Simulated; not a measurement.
# Ru-Os-Os-Os-Ru stack of (111) layers: Migdal–Eliashberg transition temperature

What Tc do the phonons of Ru-Os-Os-Os-Ru stack of (111) layers give, and how does it depend on μ*? The cell shown first is a relaxed one, from steps not shown here.

Main program and level: unnamed code; DFT PBEsol, scalar-relativistic, plane waves, PAW; PAW set soft_1.

In doubt: the program doubts the meshes or the phonons of the coupling sums, which bears on λ, Tc and transport values.

### 1. The cell after earlier relaxation steps

The cell holds 5 atoms: 2 Ru and 3 Os. Its edges and angles: a = 2.677 Å, b = 2.677 Å, c = 41.498 Å, α = 90.0°, β = 90.0°, γ = 120.0°. Vacuum lies along c.

As a file:

```cif
data_structure
_symmetry_space_group_name_H-M 'P 1'
_symmetry_Int_Tables_number 1
_cell_length_a 2.6774
_cell_length_b 2.6774
_cell_length_c 41.4981
_cell_angle_alpha 90.000
_cell_angle_beta 90.000
_cell_angle_gamma 120.000
_cell_volume 257.62
loop_
_atom_site_label
_atom_site_type_symbol
_atom_site_fract_x
_atom_site_fract_y
_atom_site_fract_z
_atom_site_occupancy
Ru1 Ru 0.00000 0.00000 0.13504 1
Os2 Os 0.33333 0.66667 0.18545 1
Os3 Os 0.66667 0.33333 0.23916 1
Os4 Os 0.00000 0.00000 0.29287 1
Ru5 Ru 0.33333 0.66667 0.34327 1
```

### 2. Coupling and resistivity: q 3×3×1, k 9×9×1, scattering 18×18×1

The run that gives the couplings also evaluates McMillan's and Allen and Dynes's formulas and, where asked, the Eliashberg equations, over a range of μ*.

Contents of input.yaml:

```yaml
crystal:
  lattice:
    - [2.6773568964, 0.0, 0.0]
    - [-1.3386784482, 2.3186590873, 0.0]
    - [0.0, 0.0, 41.4981374389]
  atoms:
    - { symbol: Ru, position: [0.0, 0.0, 0.1350385765] }
    - { symbol: Os, position: [0.3333333333, 0.6666666667, 0.1854459804] }
    - { symbol: Os, position: [0.6666666667, 0.3333333333, 0.2391561553] }
    - { symbol: Os, position: [0.0, 0.0, 0.2928663301] }
    - { symbol: Ru, position: [0.3333333333, 0.6666666667, 0.3432737341] }
  periodic: [true, true, false]
kpoints:
  mp_grid: { grid: [9, 9, 1] }
hamiltonian:
  xc: pbesol
  pseudopotentials: { kind: paw, paw: { folder: soft_1 }, xc_functional: pbe }
scf:
  occupations: { method: methfessel_paxton, width: 0.2 }
output:
  eigenvalues: true
phonons:
  method: dfpt
  qmesh: [3, 3, 1]
  temperatures: { t_max: 1000, t_step: 50 }
  qpath:
    path:
      - [0.0, 0.0, 0.0]
      - [0.5, 0.0, 0.0]
      - [0.33333333, 0.33333333, 0.0]
      - [0.0, 0.0, 0.0]
    npoints: 10
  electrical_resistivity:
    mesh: [18, 18, 1]
    temperatures: [20.0, 50.0, 77.0, 100.0, 150.0, 200.0, 300.0, 400.0, 600.0, 800.0]
  superconductivity: { mesh: [18, 18, 1] }
```

On the command line:

```bash
dft run input.yaml --threads 4 --pin off --max-ram 12288MiB --backend cpu --events-out ev --progress --plain --runs-dir out
```

Numbers of over 12 decimals in the logs are rounded to 6 here.

What it wrote:

```text
Warning: crystal.symmetry: narrowed to the stabiliser of the run's FFT grids — unitary ops 12 → 6. A phonons.method: dfpt run fills in the rows of the dynamical matrix that it does not solve by its symmetry operations, which is exact only for operations that map its FFT grids onto themselves: filled in by any other, the frequencies could depend on the order in which like atoms are typed, or, by more than the grids' own error, on where the crystal sits among the grids' points. Excluded: 6 operations. The run can therefore solve more perturbations, solve them on more k-points, or both, and cost more. [rest of the remark cut]
Engine: dft, aarch64-unknown-linux-gnu
Pseudopotentials: kind: paw
Pseudopotential: Ru, paw, valence charge 16, recommended cutoff 420 eV (normal), soft_1/Ru.paw
Pseudopotential: Os, paw, valence charge 16, recommended cutoff 420 eV (normal), soft_1/Os.paw
Functional definition: PBEsol
  exchange = pbesol_x
  correlation = pbesol_c
Crystal: 5 atoms, lattice volume = 257.615 Å³
Basis set: ecut = 420 eV, 5125 PW (Γ), exchange–correlation on 36×36×576 points (8 copies of the dense FFT grid, shifted against one another)
Bands: 48, of which v1, the nominal top of the filled ones, is band 40 counted from 1 (39 counted from 0)
Symmetry: 12 space group operations
k-points: 12 of 81 (irreducible under 6 space group operations, time reversal used)
Non-local potential: Ru, projectors of the file, l = 0: 3, l = 1: 2, l = 2: 2, l = 3: 1
Non-local potential: Os, projectors of the file, l = 0: 3, l = 1: 2, l = 2: 2, l = 3: 1
PAW form: soft (Blöchl's): semilocal exchange-correlation on the pseudo side does not see the compensation charge
PAW frozen core: Ru, regenerated for the run's functional, and the local potential with it (the file was generated under x = pbe(κ = 0.804, μ = 0.219515), c = pbe(β = 0.066725))
PAW frozen core: Os, regenerated for the run's functional, and the local potential with it (the file was generated under x = pbe(κ = 0.804, μ = 0.219515), c = pbe(β = 0.066725))
PAW one-centre angular grid: Ru, 590 points (default); XC on 64 Gauss nodes
PAW one-centre angular grid: Os, 590 points (default); XC on 64 Gauss nodes
Initial density: superposition of atomic densities (neutral atoms: chi_scale 0, normalization atom)
Initial wavefunctions: pseudopotential atomic-orbital guess
Functional: x = pbesol(κ = 0.804, μ = 0.123457), c = pbesol(β = 0.046)
SCF iter   1: F=—  HF=-45390.817895 eV  |F-HF|=—  |Δ(HF+E_count)|=         —  Δρ=7.00e-2  dr2=7.34e1  ethr=3.10e-3  ⟨swp⟩=16.1  Hψ=4113  notcnv=0
preconditioner: auto → LDOS  [metal: Δε(μ)=0.038 eV  Ē_g=5.935 eV  σ=0.200 eV  W_gap=0.16  n_scr=28 (ndim 8)  ℏωp=14.6 eV  f_vac=0.694  D(μ)=4.74/eV (n_scr^D=24)  β→1.0]
SCF iter   2: F=—  HF=-45389.384978 eV  |F-HF|=—  |Δ(HF+E_count)|=    1.43e0  S|Δr|=    0.00e0  Δρ=5.38e-2  dr2=1.76e1  ethr=3.10e-3  ⟨swp⟩=15.4  Hψ=7050  notcnv=0  defer=12
automatic band count: the SCF goes on with 56 bands, as 48 were too few: they end inside the smearing window of the response
SCF iter   3: F=—  HF=-45387.381574 eV  |F-HF|=—  |Δ(HF+E_count)|=    2.00e0  S|Δr|=    0.00e0  Δρ=8.11e-3  dr2=5.07e-1  ethr=3.10e-3  ⟨swp⟩=4.0  Hψ=1899  notcnv=0  defer=78
SCF iter   4: F=—  HF=-45387.287785 eV  |F-HF|=—  |Δ(HF+E_count)|=   9.38e-2  S|Δr|=    0.00e0  Δρ=2.73e-3  dr2=7.26e-2  ethr=6.34e-4  ⟨swp⟩=3.2  Hψ=1436  notcnv=0  defer=78
SCF iter   5: F=—  HF=-45387.288625 eV  |F-HF|=—  |Δ(HF+E_count)|=   8.40e-4  S|Δr|=    0.00e0  Δρ=8.43e-4  dr2=3.35e-3  ethr=9.07e-5  ⟨swp⟩=2.2  Hψ=1040  notcnv=0  defer=78
SCF iter   6: F=—  HF=-45387.289291 eV  |F-HF|=—  |Δ(HF+E_count)|=   6.66e-4  S|Δr|=    0.00e0  Δρ=3.59e-4  dr2=3.77e-4  ethr=4.19e-6  ⟨swp⟩=3.7  Hψ=1318  notcnv=0  defer=78
SCF iter   7: F=—  HF=-45387.289262 eV  |F-HF|=—  |Δ(HF+E_count)|=   2.88e-5  S|Δr|=    0.00e0  Δρ=8.92e-5  dr2=2.93e-5  ethr=4.71e-7  ⟨swp⟩=4.0  Hψ=1421  notcnv=0  defer=78
SCF iter   8: F=—  HF=-45387.289284 eV  |F-HF|=—  |Δ(HF+E_count)|=   2.21e-5  S|Δr|=    0.00e0  Δρ=3.54e-5  dr2=6.95e-6  ethr=3.66e-8  ⟨swp⟩=3.5  Hψ=1429  notcnv=0  defer=78
SCF iter   9: F=—  HF=-45387.289599 eV  |F-HF|=—  |Δ(HF+E_count)|=   3.15e-4  S|Δr|=    0.00e0  Δρ=1.40e-5  dr2=4.45e-7  ethr=8.69e-9  ⟨swp⟩=3.7  Hψ=1327  notcnv=0  defer=78
SCF iter  10: F=—  HF=-45387.289600 eV  |F-HF|=—  |Δ(HF+E_count)|=   3.79e-7  S|Δr|=    0.00e0  Δρ=4.94e-6  dr2=9.25e-8  ethr=5.56e-10  ⟨swp⟩=3.9  Hψ=1496  notcnv=0  defer=78
[...]
SCF 1 converged in 14 iterations: F = -45387.289600 eV  dr2 = 5.80e-12
  greatest PAW one-centre occupation: 1.000 electrons in one spin orbital (limit 2), on the Os atom at site 3 (counted from 0), in its partial waves of l = 0
phonons: the bands overlap, so this run is a metal and interpolates without the dipole-dipole term. If the crystal is really an insulator or semiconductor, its LO-TO splitting is missing
NSCF: frozen V_eff on 12 k-points
NSCF: frozen V_eff on 25 k-points
DFPT response loops at q = (0, 0, 0) (fractional): preconditioner auto → none (partly filled bands, converged f_vac=0.698); β = 0.50; Broyden in place of MSR1
NSCF: frozen V_eff on 90 k-points
DFPT response loops at q = (0, 0.333333, 0) (fractional): mixed as the last ones told, above
NSCF: frozen V_eff on 90 k-points
DFPT response loops at q = (0.333333, 0.333333, 0) (fractional): mixed as the last ones told, above
Bands: 56, of which v1, the nominal top of the filled ones, is band 40 counted from 1 (39 counted from 0)
k-points: 12 of 81
[...]
preconditioner: auto → LDOS  [metal: Δε(μ)=0.038 eV  Ē_g=8.994 eV  σ=0.200 eV  W_gap=0.16  n_scr=28 (ndim 8)  ℏωp=14.6 eV  f_vac=0.694  D(μ)=4.74/eV (n_scr^D=24)  β→1.0]
[...]
SCF iter   5: F=—  HF=-45387.288865 eV  |F-HF|=—  |Δ(HF+E_count)|=   2.65e-3  S|Δr|=    0.00e0  Δρ=9.59e-4  dr2=4.81e-3  ethr=7.57e-5  ⟨swp⟩=3.1  Hψ=1201  notcnv=0  defer=78
SCF iter   6: F=—  HF=-45387.289247 eV  |F-HF|=—  |Δ(HF+E_count)|=   3.81e-4  S|Δr|=    0.00e0  Δρ=3.24e-4  dr2=2.58e-4  ethr=6.02e-6  ⟨swp⟩=3.7  Hψ=1314  notcnv=0  defer=78
SCF iter   7: F=—  HF=-45387.289266 eV  |F-HF|=—  |Δ(HF+E_count)|=   1.91e-5  S|Δr|=    0.00e0  Δρ=7.67e-5  dr2=2.30e-5  ethr=3.23e-7  ⟨swp⟩=4.2  Hψ=1482  notcnv=0  defer=78
SCF iter   8: F=—  HF=-45387.289277 eV  |F-HF|=—  |Δ(HF+E_count)|=   1.09e-5  S|Δr|=    0.00e0  Δρ=2.71e-5  dr2=4.54e-6  ethr=2.88e-8  ⟨swp⟩=3.5  Hψ=1276  notcnv=0  defer=78
SCF iter   9: F=—  HF=-45387.289600 eV  |F-HF|=—  |Δ(HF+E_count)|=   3.23e-4  S|Δr|=    0.00e0  Δρ=9.26e-6  dr2=1.88e-7  ethr=5.67e-9  ⟨swp⟩=3.6  Hψ=1282  notcnv=0  defer=77
[...]
400.00      5.7338e1             yes      5.7338e1      5.7338e1      0.0000e0        6.2584e1          5.5881e1
    600.00      8.5143e1             yes      8.5143e1      8.5143e1      0.0000e0        9.3068e1          8.3029e1
    800.00      1.1066e2             yes      1.1066e2      1.1066e2      0.0000e0        1.2148e2          1.0794e2
  sheet resistance at 20 K: 0.03116 Ω
  mean free path at 20 K (of a tensor half of its trace): 15316 nm by what each carries, 10433 by the Fermi surface alone
  Hall coefficient in a weak field at 20 K (along the normal): 4.872e-10 m³/C (as a tensor it moves by 25.4 % between the two finest meshes); by each state's relaxation time: 6.615e-10 m³/C; by a constant relaxation time: 3.059e-10 m³/C
  sheet resistance at 50 K: 3.414 Ω
  mean free path at 50 K (of a tensor half of its trace): 149 nm by what each carries, 95.2 by the Fermi surface alone
  Hall coefficient in a weak field at 50 K (along the normal): 6.606e-10 m³/C (as a tensor it moves by 6.6 % between the two finest meshes); by each state's relaxation time: 6.391e-10 m³/C; by a constant relaxation time: 3.070e-10 m³/C
  sheet resistance at 77 K: 12.94 Ω
  mean free path at 77 K (of a tensor half of its trace): 37.7 nm by what each carries, 25.1 by the Fermi surface alone
  Hall coefficient in a weak field at 77 K (along the normal): 6.611e-10 m³/C (as a tensor it moves by 6.0 % between the two finest meshes); by each state's relaxation time: 5.866e-10 m³/C; by a constant relaxation time: 3.071e-10 m³/C
  sheet resistance at 100 K: 22.93 Ω
  mean free path at 100 K (of a tensor half of its trace): 20.5 nm by what each carries, 14.2 by the Fermi surface alone
  Hall coefficient in a weak field at 100 K (along the normal): 6.491e-10 m³/C (as a tensor it moves by 5.8 % between the two finest meshes); by each state's relaxation time: 5.593e-10 m³/C; by a constant relaxation time: 3.073e-10 m³/C
  sheet resistance at 150 K: 44.40 Ω
  mean free path at 150 K (of a tensor half of its trace): 10.2 nm by what each carries, 7.32 by the Fermi surface alone
  Hall coefficient in a weak field at 150 K (along the normal): 6.326e-10 m³/C (as a tensor it moves by 6.2 % between the two finest meshes); by each state's relaxation time: 5.373e-10 m³/C; by a constant relaxation time: 3.076e-10 m³/C
  sheet resistance at 200 K: 64.46 Ω
  mean free path at 200 K (of a tensor half of its trace): 6.99 nm by what each carries, 5.04 by the Fermi surface alone
  Hall coefficient in a weak field at 200 K (along the normal): 6.286e-10 m³/C (as a tensor it moves by 6.5 % between the two finest meshes); by each state's relaxation time: 5.334e-10 m³/C; by a constant relaxation time: 3.079e-10 m³/C
  sheet resistance at 300 K: 102.2 Ω
  mean free path at 300 K (of a tensor half of its trace): 4.39 nm by what each carries, 3.18 by the Fermi surface alone
  Hall coefficient in a weak field at 300 K (along the normal): 6.265e-10 m³/C (as a tensor it moves by 6.0 % between the two finest meshes); by each state's relaxation time: 5.322e-10 m³/C; by a constant relaxation time: 3.084e-10 m³/C
  sheet resistance at 400 K: 138.2 Ω
  mean free path at 400 K (of a tensor half of its trace): 3.24 nm by what each carries, 2.35 by the Fermi surface alone
  Hall coefficient in a weak field at 400 K (along the normal): 6.253e-10 m³/C (as a tensor it moves by 5.1 % between the two finest meshes); by each state's relaxation time: 5.313e-10 m³/C; by a constant relaxation time: 3.089e-10 m³/C
  sheet resistance at 600 K: 205.2 Ω
  mean free path at 600 K (of a tensor half of its trace): 2.18 nm by what each carries, 1.58 by the Fermi surface alone
  Hall coefficient in a weak field at 600 K (along the normal): 6.275e-10 m³/C (as a tensor it moves by 4.0 % between the two finest meshes); by each state's relaxation time: 5.309e-10 m³/C; by a constant relaxation time: 3.094e-10 m³/C
  sheet resistance at 800 K: 266.7 Ω
  mean free path at 800 K (of a tensor half of its trace): 1.68 nm by what each carries, 1.22 by the Fermi surface alone
  Hall coefficient in a weak field at 800 K (along the normal): 6.324e-10 m³/C (as a tensor it moves by 3.5 % between the two finest meshes); by each state's relaxation time: 5.314e-10 m³/C; by a constant relaxation time: 3.089e-10 m³/C
  the resistivity times a path that all electrons share, by the Fermi surface of the deck's mesh alone (half of the trace): 1.349e-15 Ω·m²
  not converged in the mesh (λ; λ_tr; the resistivity at 20 K by 3.77 %; the resistivity at 50 K by 5.33 %; the resistivity at 77 K by 3.46 %; the resistivity at 100 K by 2.53 %): between neighbouring meshes, the two finest first, λ moves by 6.33 %, λ_tr by 4.99 % and the resistivity by up to 5.33 %; an estimate, no bound, puts it up to 9.1e-7 % above the Boltzmann equation's exact value after up to 8 iterations (at most 30 are made, fewer where the estimate is under 1.0e-6 % of each spin channel's own resistivity)
  vibrations of 9 cells: unjudged by the run; compare a larger repeat
  the changes of the potential over all sites missed a rigid shift's by 0.25 % (the site terms' by 0.02 %)
  at the force constants' own smearing the fine mesh and the k-points of their solves give squared frequencies that differ by 19.4 % of the larger at the most, at (0.3333, 0.3333, 0)
--- Superconductivity: potentials and phonons of a 3×3×1 supercell ---
           mesh         λ    ħω_log (meV)  μ* declared at (meV)
        18×18×1    0.8198          17.743               18.648
          9×9×1    0.7679          17.791               18.618
  λ by the species' shares of the modes' patterns: Ru 0.3055, Os 0.5143
  with the Fermi level up to 27.3 meV (the hardest mode) off, states and modes as they are: density of states 2.4037 to 3.8079 /eV of one spin and cell, λ 0.6702 to 1.0789
  transition temperature on the deck's mesh (K), isotropic and anisotropic, restricted to the Fermi surface (FSR) and over the full bandwidth (FBW), and the last with the density of states resolved in a narrower window:
        μ*   McMillan   Allen–Dynes      iso. FSR      iso. FBW    aniso. FSR    aniso. FBW  narrow window
      0.08     11.450        11.969        11.733        11.558        12.280        11.614         11.640
      0.10     10.134        10.555        10.196        10.019        10.762        10.154         10.171
      0.12      8.867         9.206         8.749         8.579         9.332         8.789          8.797
      0.13      8.254         8.557         8.063         7.898         8.652         8.144          8.148
      0.14      7.656         7.926         7.402         7.246         7.997         7.525          7.524
      0.16      6.510         6.723         6.161         6.026         6.762         6.364          6.357
      0.20      4.448         4.575         4.026         3.944         4.620         4.370          4.353
  isotope coefficients −∂ln Tc/∂ln M under μ* = 0.13, the force constants as they are, of the isotropic transitions restricted to the Fermi surface and over the full bandwidth: Ru 0.182 and 0.184, Os 0.248 and 0.250
  gaps at the Fermi level over the full bandwidth under μ* = 0.1, 2.539 K: 1.034 to 1.908 meV
  gaps at the Fermi level over the full bandwidth under μ* = 0.13, 2.036 K: 0.766 to 1.523 meV
  gaps at the Fermi level over the full bandwidth under μ* = 0.16, 1.591 K: 0.545 to 1.186 meV
  not converged in the mesh (λ, the transition temperature): between neighbouring meshes, the two finest first, λ moves by 6.33 % and the anisotropic transition temperature over the full bandwidth at μ* = 0.13 by 11.16 %; converged means that the two finest part by at most 2.00 % and 5.00 %
  vibrations of 9 cells: unjudged by the run; compare a larger repeat
  the changes of the potential over all sites missed a rigid shift's by 0.25 % (the site terms' by 0.02 %)
  at the force constants' own smearing the fine mesh and the k-points of their solves give squared frequencies that differ by 19.4 % of the larger at the most, at (0.3333, 0.3333, 0)
[key lines of the parts left out:]
SCF converged after 14 iterations
Free energy (F): -45387.289600 eV
Fermi energy:    -4.910880 eV
```

Elapsed: 13 min, on 4 threads of Arm Neoverse V1, shared host; peak memory 4 GiB.

Numbers from this step:

| Property | Result |
| --- | --- |
| metallic on mesh | yes |
| gap on the k-mesh | 0 eV |
| zero point energy | 0.1482 eV/cell |
| share of imaginary modes in the plain interpolation between solved wavevectors | 0 |
| highest frequency, solved or plainly interpolated | 229.4 cm⁻¹ |
| cell height | 41.50 Å |
| sheet resistance 300K | 102.2 Ω/square, mean in the plane |
| resistivity at 300 K | 42.43 μΩ cm, mean of the axes, of the whole cell with its vacuum |
| coupling constant λ | 0.8198 |
| density of states at the Fermi level | 2.816 states/eV a spin and cell |
| log mean phonon energy ħω_log | 17.74 meV |
| transport coupling constant λ_tr | 0.8561, 0.8561, 0 (xx, yy, zz) |
| Drude plasma energy | 4.589, 4.589, 0 eV (xx, yy, zz), of the whole cell with its vacuum |
| second-moment phonon energy ħω₂ | 18.65 meV |

Transition temperatures:

```csv
μ*,McMillan Tc (K),Allen–Dynes Tc (K),isotropic Fermi-surface Tc (K),isotropic full bandwidth Tc (K),anisotropic Fermi-surface Tc (K),anisotropic full bandwidth Tc (K),anisotropic narrow window Tc (K)
0.08,11.4,12,11.7,11.6,12.3,11.6,11.6
0.1,10.1,10.6,10.2,10,10.8,10.2,10.2
0.12,8.87,9.21,8.75,8.58,9.33,8.79,8.8
0.13,8.25,8.56,8.06,7.9,8.65,8.14,8.15
0.14,7.66,7.93,7.4,7.25,8,7.52,7.52
0.16,6.51,6.72,6.16,6.03,6.76,6.36,6.36
0.2,4.45,4.57,4.03,3.94,4.62,4.37,4.35
```

(Continued in part 2 of 2.)

[Logs are printed without paths, hosts, clocks, repeated set-up lines and the standing remarks that a program may print on its own settings, such as how far it seeks lower states.]

[Hosts, paths, dates, database ids (printed as entryN), source tags and the programs' standing remarks are cut or masked in the printed files.]
